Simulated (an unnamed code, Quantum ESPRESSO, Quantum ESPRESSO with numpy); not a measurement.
# MgI2 (invented, fluorite type): band edges in two programs, part 3 of 4

Wanted: the same band-edge quantities of MgI2 (invented, fluorite type) from two programs at one cell.

Quantum ESPRESSO 7.5 and the unnamed code; DFT PBE, scalar-relativistic, plane waves, GBRV ultrasoft pseudopotentials (the session's first sound run).

So far, gap on the ground-state mesh (eV): step 2 (ground state, Quantum ESPRESSO) 0.588.

## (5) Transport from the interpolated bands, Quantum ESPRESSO

Boltzmann transport with one relaxation time: doping only moves the chemical potential, and τ drops out of the Seebeck and Hall coefficients.

This step: DFT PBE, scalar-relativistic, plane waves, GBRV ultrasoft pseudopotentials (Quantum ESPRESSO with numpy post-processing).

Numbers from this step:

- hole density-of-states mass at 300 K: 2.17 m_e, all valleys
- electron density-of-states mass at 300 K: 0.162 m_e, all valleys; rough where light
- gap used: 0.5878 eV

Mean of the diagonal. Table of Seebeck coefficient by n-type doping:

| n-type doping (cm^-3) | 300 K (μV/K) | 600 K (μV/K) | 900 K (μV/K) |
| --- | --- | --- | --- |
| 1.0e17 | -456 | -337 | -125 |
| 1.0e18 | -262 | -350 | -198 |
| 3.0e18 | - | -265 | -257 |
| 1.0e19 | -101 | -174 | -229 |
| 3.0e19 | -55.5 | -107 | -165 |
| 1.0e20 | -29 | -71.4 | -124 |
| 3.0e20 | -48.6 | -86.6 | -122 |
| 1.0e21 | -39.5 | -74 | -101 |

Mean of the diagonal. Seebeck coefficient against p-type doping:

| p-type doping (cm^-3) | 300 K (μV/K) | 600 K (μV/K) | 900 K (μV/K) |
| --- | --- | --- | --- |
| 1.0e17 | 801 | 4.2 | -104 |
| 1.0e18 | 602 | 628 | 6.9 |
| 3.0e18 | 508 | 587 | 247 |
| 1.0e19 | 405 | 490 | 470 |
| 3.0e19 | 312 | 397 | 440 |
| 1.0e20 | 213 | 295 | 345 |
| 3.0e20 | 132 | 206 | 255 |
| 1.0e21 | 66.7 | 118 | 162 |

The hot, lightly doped rows show conduction by both carriers. Its onset is set by the gap, which a semilocal level does not get right.

Settings: bands on 14×14×14 points, 692 star functions (5 a point), sums on 90×90×90; no shift of the gap.

## (6) Deformation potentials, Quantum ESPRESSO

Levels of different cells share no zero. Differences between bands need none; single edges are taken against the potential at the nuclei and a deep semicore band.

This step gave:

```
bulk modulus                            : 28.8 GPa
conduction volume potential             : -1.243 eV, from the deepest semicore band
valence volume potential                : 0.604 eV, from the deepest semicore band
C11                                     : 85.4 GPa
C12                                     : 0.5 GPa
C44                                     : -16.8 GPa
Ξu of the X valleys                     : 5.697 eV, Herring-Vogt Xi_u of that conduction valley
effective acoustic potentials           : 1.24 eV, electrons, as the scattering model takes them: the volume part, with a shear part where a uniaxial potential or b and d were obtained; below cubic symmetry the r.m.s. over the strain directions that were run, each counted once
volume deformation potential of the gap : -1.846 eV, dE_gap/dlnV
pressure coefficient of the gap         : 64 meV/GPa
```

Central differences at +-0.01; hydro per unit volume strain; trig: xy = yz = xz; mean over a degenerate set; potential at the nuclei: smooth potential under a Gaussian of 0.2 Å, mean over atoms; neither reference gives absolute potentials. Deformation, by row:

| strain | band | point | kx (Å⁻¹) | ky (Å⁻¹) | kz (Å⁻¹) | dE/d(strain), from the electrostatic potential at the nuclei (eV) | the same from the deepest semicore band (eV) | lowest branch less the mean (eV) | highest branch less the mean (eV) |
| --- | --- | --- | --- | --- | --- | --- | --- | --- | --- |
| hydro | conduction | Γ | 0 | 0 | 0 | -3.192 | -1.243 | - | - |
| hydro | conduction | X | -0.835 | 0 | 0 | 0.84 | 2.789 | - | - |
| hydro | valence | X | -0.835 | 0 | 0 | -1.345 | 0.604 | - | - |
| zz | conduction | Γ | 0 | 0 | 0 | -3.185 | -1.235 | - | - |
| zz | conduction | X | -0.835 | 0 | 0 | -1.059 | 0.891 | - | - |
| zz | conduction | X | 0 | 0 | -0.835 | 4.639 | 6.589 | - | - |
| zz | valence | X | -0.835 | 0 | 0 | 1.378 | 3.328 | - | - |
| zz | valence | X | 0 | 0 | -0.835 | -6.793 | -4.843 | - | - |
| trig | conduction | Γ | 0 | 0 | 0 | -0.034 | -0.026 | - | - |
| trig | conduction | X | -0.835 | 0 | 0 | -0.035 | -0.026 | - | - |
| trig | valence | X | -0.835 | 0 | 0 | 0.013 | 0.021 | - | - |

One per cent more volume, by uniform scaling, moves the gap of 0.59 eV by -18 meV.

## (7) Zone-centre phonons and dielectric response, Quantum ESPRESSO

Polar scattering is set by the two dielectric constants and the longitudinal optical modes, which linear response at the zone centre gives.

This step: DFT PBE, scalar-relativistic, plane waves, GBRV ultrasoft pseudopotentials (Quantum ESPRESSO 7.5).

File ph.in:

```
phonons
&inputph
   prefix = 'x'
   outdir = './tmp'
   fildyn = 'g.dyn'
   tr2_ph = 1.0d-16
   epsil = .true.
/
0.000000000 0.000000000 0.000000000
```

File scf.in:

```
&control
   calculation = 'scf'
   prefix = 'x'
   outdir = './tmp'
   pseudo_dir = './pseudo'
   tprnfor = .true.
   tstress = .true.
/
&system
   ibrav = 0
   nat = 3
   ntyp = 2
   ecutwfc = 45.0
   ecutrho = 270.0
   occupations = 'fixed'
   nbnd = 14
/
&electrons
   conv_thr = 1.0d-12
   mixing_beta = 0.7
   electron_maxstep = 100
/
ATOMIC_SPECIES
 Mg     24.3050  Mg.upf
 I     126.9045  I.upf
CELL_PARAMETERS angstrom
     0.000000000    3.763821649    3.763821649
     3.763821649    0.000000000    3.763821649
     3.763821649    3.763821649    0.000000000
ATOMIC_POSITIONS crystal
 Mg     0.000000000   0.000000000   0.000000000
 I      0.250000000   0.250000000   0.250000000
 I      0.750000000   0.750000000   0.750000000
K_POINTS automatic
 8 8 8 0 0 0
```

The run is started by

```bash
OMP_NUM_THREADS=1 mpirun -n 4 ph.x -nk 4 -in ph.in > ph.out
```

Output:

```text
[banner, memory and clock lines left out]
Program PHONON v.7.5

     ./tmp/x.save/

     IMPORTANT: XC functional enforced from input :
     Exchange-correlation= PBE
                           (   1   4   3   4   0   0   0)
     Any further DFT definition will be discarded
     Please, verify this is what you really want

     G-vector sticks info

     Check: negative core charge=   -0.000002
     Reading collected, re-writing distributed wavefunctions in ./tmp/

     Number and degeneracy of irreps per q-point
       N         xq(1)         xq(2)         xq(3)   N irreps
       1   0.000000000   0.000000000   0.000000000       3
        3   3   3

     Calculation of q =    0.0000000   0.0000000   0.0000000

     phonons

     bravais-lattice index     =            0
     lattice parameter (alat)  =      10.0587  a.u.
     unit-cell volume          =     719.6374 (a.u.)^3
     number of atoms/cell      =            3
     number of atomic types    =            2
     kinetic-energy cut-off    =      45.0000  Ry
     charge density cut-off    =     270.0000  Ry
     convergence threshold     =      1.0E-16
     beta                      =       0.7000
     number of iterations used =            4
     Exchange-correlation= PBE
                           (   1   4   3   4   0   0   0)

     celldm(1)=   10.05872  celldm(2)=    0.00000  celldm(3)=    0.00000
     celldm(4)=    0.00000  celldm(5)=    0.00000  celldm(6)=    0.00000

     crystal axes: (cart. coord. in units of alat)
               a(1) = (  0.0000  0.7071  0.7071 )
               a(2) = (  0.7071  0.0000  0.7071 )
               a(3) = (  0.7071  0.7071  0.0000 )

     reciprocal axes: (cart. coord. in units 2 pi/alat)
               b(1) = ( -0.7071  0.7071  0.7071 )
               b(2) = (  0.7071 -0.7071  0.7071 )
               b(3) = (  0.7071  0.7071 -0.7071 )

     Atoms inside the unit cell:

     Cartesian axes

     site n.  atom      mass           positions (alat units)
        1  Mg     24.3050   tau(    1) = (    0.00000    0.00000    0.00000  )
        2  I     126.9045   tau(    2) = (    0.35355    0.35355    0.35355  )
        3  I     126.9045   tau(    3) = (    1.06066    1.06066    1.06066  )

     Computing dynamical matrix for
                    q = (   0.0000000   0.0000000   0.0000000 )

     49 Sym.Ops. (with q -> -q+G )

     G cutoff =  691.9741  (  53977 G-vectors)     FFT grid: ( 54, 54, 54)
     G cutoff =  461.3161  (  29363 G-vectors)  smooth grid: ( 45, 45, 45)
     number of k points=    29
                       cart. coord. in units 2pi/alat
        k(    1) = (   0.0000000   0.0000000   0.0000000), wk =   0.0039062
        k(    2) = (   0.0883883   0.0883883  -0.0883883), wk =   0.0312500
        k(    3) = (   0.1767767   0.1767767  -0.1767767), wk =   0.0312500
        k(    4) = (   0.2651650   0.2651650  -0.2651650), wk =   0.0312500
        k(    5) = (  -0.3535534  -0.3535534   0.3535534), wk =   0.0156250
        k(    6) = (   0.1767767   0.0000000   0.0000000), wk =   0.0234375
        k(    7) = (   0.2651650   0.0883883  -0.0883883), wk =   0.0937500
        k(    8) = (   0.3535534   0.1767767  -0.1767767), wk =   0.0937500
        k(    9) = (  -0.2651650  -0.4419417   0.4419417), wk =   0.0937500
        k(   10) = (  -0.1767767  -0.3535534   0.3535534), wk =   0.0937500
        k(   11) = (  -0.0883883  -0.2651650   0.2651650), wk =   0.0937500
        k(   12) = (   0.0000000  -0.1767767   0.1767767), wk =   0.0468750
        k(   13) = (   0.3535534   0.0000000   0.0000000), wk =   0.0234375
        k(   14) = (   0.4419417   0.0883883  -0.0883883), wk =   0.0937500
        k(   15) = (  -0.1767767  -0.5303301   0.5303301), wk =   0.0937500
        k(   16) = (  -0.0883883  -0.4419417   0.4419417), wk =   0.0937500
[...]
k(   22) = (   0.3535534   0.1767767   0.0000000), wk =   0.0937500
        k(   23) = (  -0.2651650  -0.4419417   0.6187184), wk =   0.1875000
        k(   24) = (  -0.1767767  -0.3535534   0.5303301), wk =   0.0937500
        k(   25) = (  -0.1767767  -0.5303301   0.7071068), wk =   0.0937500
        k(   26) = (  -0.0883883  -0.4419417   0.6187184), wk =   0.1875000
        k(   27) = (   0.0000000  -0.3535534   0.5303301), wk =   0.0937500
        k(   28) = (  -0.7071068   0.1767767  -0.0000000), wk =   0.0468750
        k(   29) = (  -0.7071068   0.3535534   0.0000000), wk =   0.0234375

     PseudoPot. # 1 for Mg read from file:
     ./pseudo/Mg.upf
     Pseudo is Ultrasoft, Zval = 10.0
     Using radial grid of  821 points,  7 beta functions with:
                l(1) =   0
                l(2) =   0
                l(3) =   0
                l(4) =   1
                l(5) =   1
                l(6) =   2
                l(7) =   2
     Q(r) pseudized with  8 coefficients,  rinner =    1.200   1.200   1.200
                                                       1.200   1.200

     PseudoPot. # 2 for I  read from file:
     ./pseudo/I.upf
     Pseudo is Ultrasoft + core correction, Zval =  7.0
     Using radial grid of  893 points,  6 beta functions with:
                l(1) =   0
                l(2) =   0
                l(3) =   1
                l(4) =   1
                l(5) =   2
                l(6) =   2
     Q(r) pseudized with  8 coefficients,  rinner =    1.500   1.500   1.500
                                                       1.500   1.500

     Mode symmetry, O_h (m-3m)  point group:

     Electric field:
     Dielectric constant
     Born effective charges as d Force / d E

     Atomic displacements:
     There are    3 irreducible representations

     Representation     1      3 modes -  To be done

     Representation     2      3 modes -  To be done

     Representation     3      3 modes -  To be done

     Alpha used in Ewald sum =   2.6000

     Electric Fields Calculation

      thresh= 1.000E-02 alpha_mix =  0.700 |ddv_scf|^2 =  1.717E-07

      thresh= 4.144E-05 alpha_mix =  0.700 |ddv_scf|^2 =  1.409E-08

      thresh= 1.187E-05 alpha_mix =  0.700 |ddv_scf|^2 =  4.201E-10

      thresh= 2.050E-06 alpha_mix =  0.700 |ddv_scf|^2 =  2.666E-12

      thresh= 1.633E-07 alpha_mix =  0.700 |ddv_scf|^2 =  2.898E-14

      thresh= 1.702E-08 alpha_mix =  0.700 |ddv_scf|^2 =  8.178E-16

      thresh= 2.860E-09 alpha_mix =  0.700 |ddv_scf|^2 =  2.771E-17

     End of electric fields calculation

          Dielectric constant in cartesian axis

          (       5.520033011      -0.000000000      -0.000000000 )
          (      -0.000000000       5.520033011      -0.000000000 )
          (      -0.000000000      -0.000000000       5.520033011 )

          Effective charges (d Force / dE) in cartesian axis without acoustic sum rule applied (asr)

           atom    1  Mg    Mean Z*:        2.97289
      Ex  (        2.97289        0.00000        0.00000 )
      Ey  (        0.00000        2.97289        0.00000 )
      Ez  (        0.00000        0.00000        2.97289 )
           atom    2  I     Mean Z*:       -1.49009
      Ex  (       -1.49009       -0.00000        0.00000 )
      Ey  (        0.00000       -1.49009        0.00000 )
      Ez  (        0.00000       -0.00000       -1.49009 )
           atom    3  I     Mean Z*:       -1.49009
      Ex  (       -1.49009        0.00000       -0.00000 )
      Ey  (        0.00000       -1.49009        0.00000 )
      Ez  (       -0.00000        0.00000       -1.49009 )

          Effective charges Sum: Mean:       -0.00729
             -0.00729        0.00000        0.00000
              0.00000       -0.00729        0.00000
              0.00000        0.00000       -0.00729

          Effective charges (d Force / dE) in cartesian axis with asr applied:
           atom    1  Mg    Mean Z*:        2.97532
      E*x (        2.97532       -0.00000       -0.00000 )
      E*y (       -0.00000        2.97532       -0.00000 )
      E*z (       -0.00000        0.00000        2.97532 )
           atom    2  I     Mean Z*:       -1.48766
      E*x (       -1.48766       -0.00000        0.00000 )
      E*y (       -0.00000       -1.48766       -0.00000 )
      E*z (        0.00000       -0.00000       -1.48766 )
           atom    3  I     Mean Z*:       -1.48766
      E*x (       -1.48766        0.00000       -0.00000 )
      E*y (        0.00000       -1.48766        0.00000 )
      E*z (       -0.00000        0.00000       -1.48766 )

     Representation #   1 modes #   1   2   3

     Self-consistent Calculation

      thresh= 1.000E-02 alpha_mix =  0.700 |ddv_scf|^2 =  6.377E-08

      thresh= 2.525E-05 alpha_mix =  0.700 |ddv_scf|^2 =  1.146E-08

      thresh= 1.071E-05 alpha_mix =  0.700 |ddv_scf|^2 =  2.662E-10

      thresh= 1.632E-06 alpha_mix =  0.700 |ddv_scf|^2 =  1.997E-12

      thresh= 1.413E-07 alpha_mix =  0.700 |ddv_scf|^2 =  3.135E-15

      thresh= 5.599E-09 alpha_mix =  0.700 |ddv_scf|^2 =  1.636E-16

      thresh= 1.279E-09 alpha_mix =  0.700 |ddv_scf|^2 =  1.497E-18

     End of self-consistent calculation

     Convergence has been achieved

     Representation #   2 modes #   4   5   6

     Self-consistent Calculation

      thresh= 1.000E-02 alpha_mix =  0.700 |ddv_scf|^2 =  1.899E-08

      thresh= 1.378E-05 alpha_mix =  0.700 |ddv_scf|^2 =  1.253E-09

[...]
End of self-consistent calculation

     Convergence has been achieved

     Representation #   3 modes #   7   8   9

     Self-consistent Calculation

      thresh= 1.000E-02 alpha_mix =  0.700 |ddv_scf|^2 =  4.374E-07

      thresh= 6.614E-05 alpha_mix =  0.700 |ddv_scf|^2 =  1.020E-08

      thresh= 1.010E-05 alpha_mix =  0.700 |ddv_scf|^2 =  3.873E-10

      thresh= 1.968E-06 alpha_mix =  0.700 |ddv_scf|^2 =  3.319E-11

      thresh= 5.761E-07 alpha_mix =  0.700 |ddv_scf|^2 =  1.143E-12

      thresh= 1.069E-07 alpha_mix =  0.700 |ddv_scf|^2 =  1.050E-14

      thresh= 1.025E-08 alpha_mix =  0.700 |ddv_scf|^2 =  3.974E-16

      thresh= 1.994E-09 alpha_mix =  0.700 |ddv_scf|^2 =  6.390E-18

     End of self-consistent calculation

     Convergence has been achieved

     Number of q in the star =    1
     List of q in the star:
          1   0.000000000   0.000000000   0.000000000

          Dielectric constant in cartesian axis

          (       5.520033011      -0.000000000      -0.000000000 )
          (      -0.000000000       5.520033011      -0.000000000 )
          (      -0.000000000      -0.000000000       5.520033011 )

          Effective charges (d Force / dE) in cartesian axis without acoustic sum rule applied (asr)

           atom    1  Mg    Mean Z*:        2.97289
      Ex  (        2.97289        0.00000        0.00000 )
      Ey  (        0.00000        2.97289        0.00000 )
      Ez  (        0.00000        0.00000        2.97289 )
           atom    2  I     Mean Z*:       -1.49009
      Ex  (       -1.49009       -0.00000        0.00000 )
      Ey  (        0.00000       -1.49009        0.00000 )
      Ez  (        0.00000       -0.00000       -1.49009 )
           atom    3  I     Mean Z*:       -1.49009
      Ex  (       -1.49009        0.00000       -0.00000 )
      Ey  (        0.00000       -1.49009        0.00000 )
      Ez  (       -0.00000        0.00000       -1.49009 )

          Effective charges Sum: Mean:       -0.00729
             -0.00729        0.00000        0.00000
              0.00000       -0.00729        0.00000
              0.00000        0.00000       -0.00729

          Effective charges (d Force / dE) in cartesian axis with asr applied:
           atom    1  Mg    Mean Z*:        2.97532
      E*x (        2.97532       -0.00000       -0.00000 )
      E*y (       -0.00000        2.97532       -0.00000 )
      E*z (       -0.00000        0.00000        2.97532 )
           atom    2  I     Mean Z*:       -1.48766
      E*x (       -1.48766       -0.00000        0.00000 )
      E*y (       -0.00000       -1.48766       -0.00000 )
      E*z (        0.00000       -0.00000       -1.48766 )
           atom    3  I     Mean Z*:       -1.48766
      E*x (       -1.48766        0.00000       -0.00000 )
      E*y (        0.00000       -1.48766        0.00000 )
      E*z (       -0.00000        0.00000       -1.48766 )

     Diagonalizing the dynamical matrix

     q = (    0.000000000   0.000000000   0.000000000 )

 **************************************************************************
     freq (    1) =      -1.272274 [THz] =     -42.438496 [cm-1]
     freq (    2) =      -1.272274 [THz] =     -42.438496 [cm-1]
     freq (    3) =      -1.272274 [THz] =     -42.438496 [cm-1]
     freq (    4) =      -0.134758 [THz] =      -4.495049 [cm-1]
     freq (    5) =      -0.134758 [THz] =      -4.495049 [cm-1]
     freq (    6) =      -0.134758 [THz] =      -4.495049 [cm-1]
     freq (    7) =       2.488980 [THz] =      83.023423 [cm-1]
     freq (    8) =       2.488980 [THz] =      83.023423 [cm-1]
     freq (    9) =       2.488980 [THz] =      83.023423 [cm-1]
 **************************************************************************

     Mode symmetry, O_h (m-3m)  point group:

     freq (   1-   3) =        -42.4  [cm-1]   --> T_1u G_15  G_4- I
     freq (   4-   6) =         -4.5  [cm-1]   --> T_1u G_15  G_4- I
     freq (   7-   9) =         83.0  [cm-1]   --> T_2g G_25' G_5+ R
```

ε∞:

```
5.52 0.00 0.00
0.00 5.52 0.00
0.00 0.00 5.52
```

Born charge (rows field, columns displacement), before the sum rule (e), principal values of the symmetric part by kind of site:

| atom | atoms with these values | low | middle | high | mean |
| --- | --- | --- | --- | --- | --- |
| Mg1 | 1 | 2.97 | 2.97 | 2.97 | 2.97 |
| I2 | 2 | -1.49 | -1.49 | -1.49 | -1.49 |

In full for I2:

```
-1.49  0.00  0.00
 0.00 -1.49  0.00
 0.00  0.00 -1.49
```

Normalised displacements of the dynamical-matrix file; no sum rule. Modes at Γ, with each element's share of the kinetic energy (negative means imaginary):

| mode | frequency (cm⁻¹) | symmetry | Mg % | I % |
| --- | --- | --- | --- | --- |
| 1 | -42.4 | T_1u G_15 G_4- I | 92 | 8 |
| 2 | -42.4 | T_1u G_15 G_4- I | 92 | 8 |
| 3 | -42.4 | T_1u G_15 G_4- I | 92 | 8 |
| 4 | -4.5 | T_1u G_15 G_4- I | 8 | 92 |
| 5 | -4.5 | T_1u G_15 G_4- I | 8 | 92 |
| 6 | -4.5 | T_1u G_15 G_4- I | 8 | 92 |
| 7 | 83.0 | T_2g G_25' G_5+ R | 0 | 100 |
| 8 | 83.0 | T_2g G_25' G_5+ R | 0 | 100 |
| 9 | 83.0 | T_2g G_25' G_5+ R | 0 | 100 |

Displacements in mode 3 (-42.4 cm⁻¹), the largest set to 1:
```
Mg1 -0.78  1.00  0.52
I2   0.07 -0.09 -0.05
I3   0.07 -0.09 -0.05
```

Displacements in mode 9 (83.0 cm⁻¹), the largest set to 1:
```
Mg1  0.00  0.00  0.00
I2   0.16 -1.00  0.55
I3  -0.16  1.00 -0.55
```

The ε∞ is isotropic, 5.52. Mean Born charge (rows field, columns displacement), before the sum rule: Mg1 2.97, I2 -1.49 e.

(Part 3 of 4 ends here.)

[Launcher and loader lines and one remark on files are left out of these logs.]

[Logs are printed without paths, hosts, clocks, repeated set-up lines and the standing remarks that a program may print on its own settings, such as how far it seeks lower states.]

[Hosts, paths, dates, database ids (printed as entryN), source tags and the programs' standing remarks are cut or masked in the printed files.]
